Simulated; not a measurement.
**3-layer 1T-CrSe2 (AA) in a perpendicular field**

The cell holds 9 atoms: 6 Se and 3 Cr. Cell: a = 3.497 Å, b = 3.497 Å, c = 32.108 Å, α = 90.0°, β = 90.0°, γ = 120.0°. Regions: layer 1: 1T-CrSe2, 3 atoms (2 Se and 1 Cr); layer 2: 1T-CrSe2, 3 atoms (2 Se and 1 Cr); layer 3: 1T-CrSe2, 3 atoms (2 Se and 1 Cr). Vacuum lies along c.

```yaml
method: plane-wave DFT, PBE+U-D3(BJ), built-in PAW (and 2 further levels or steps)
program: unnamed code
settings_of_one_run: cutoff 420 eV, 18×18×1 k-mesh, Fermi-Dirac occupations, smearing width 0.05 eV, collinear spin, 3 layers, stack 3-layer 1T-CrSe2 (AA), PAW set soft 2, Hubbard terms Cr d U_eff 2 eV, starting moments -0.23 2.79 -0.24 -0.23 2.76 -0.23 -0.24 2.79 -0.23 μB
cost: 11 runs, 10 min in all on 8 threads of AMD EPYC 9B45 (Zen 5), shared host (the runs of this entry)
notes: The run is spin-polarised, with a total moment of 7.25 μB a cell (absolute 11.23). The program’s warnings: dispersion switch in reach, filled band counts differ across k points and stability check not made. There is no gap over 0.03 eV, with or without the field. Spin-orbit coupling is left out.
gap_without_field: none
work_function_upper_face: 5.86 eV
equivalent_conductor_thickness_atoms_held: 16.4 Å
equivalent_conductor_thickness_atoms_relaxed: 16.4 Å
```

The induced dipole equals that of a perfect conductor 16.39 Å thick, while the outer atoms lie 14.11 Å apart. Letting the atoms follow the field adds 0.02 Å to the equivalent conductor thickness: the ionic part of the response.

[Logs are printed without paths, hosts, clocks, repeated set-up lines and the standing remarks that a program may print on its own settings, such as how far it seeks lower states.]

[Hosts, paths, dates, database ids (printed as entryN), source tags and the programs' standing remarks are cut or masked in the printed files.]

[Maps of the electrostatic potential energy from the program leave out the sawtooth potential of an applied field or a dipole correction, so their vacuum need not be flat; planar profiles and work functions include it.]
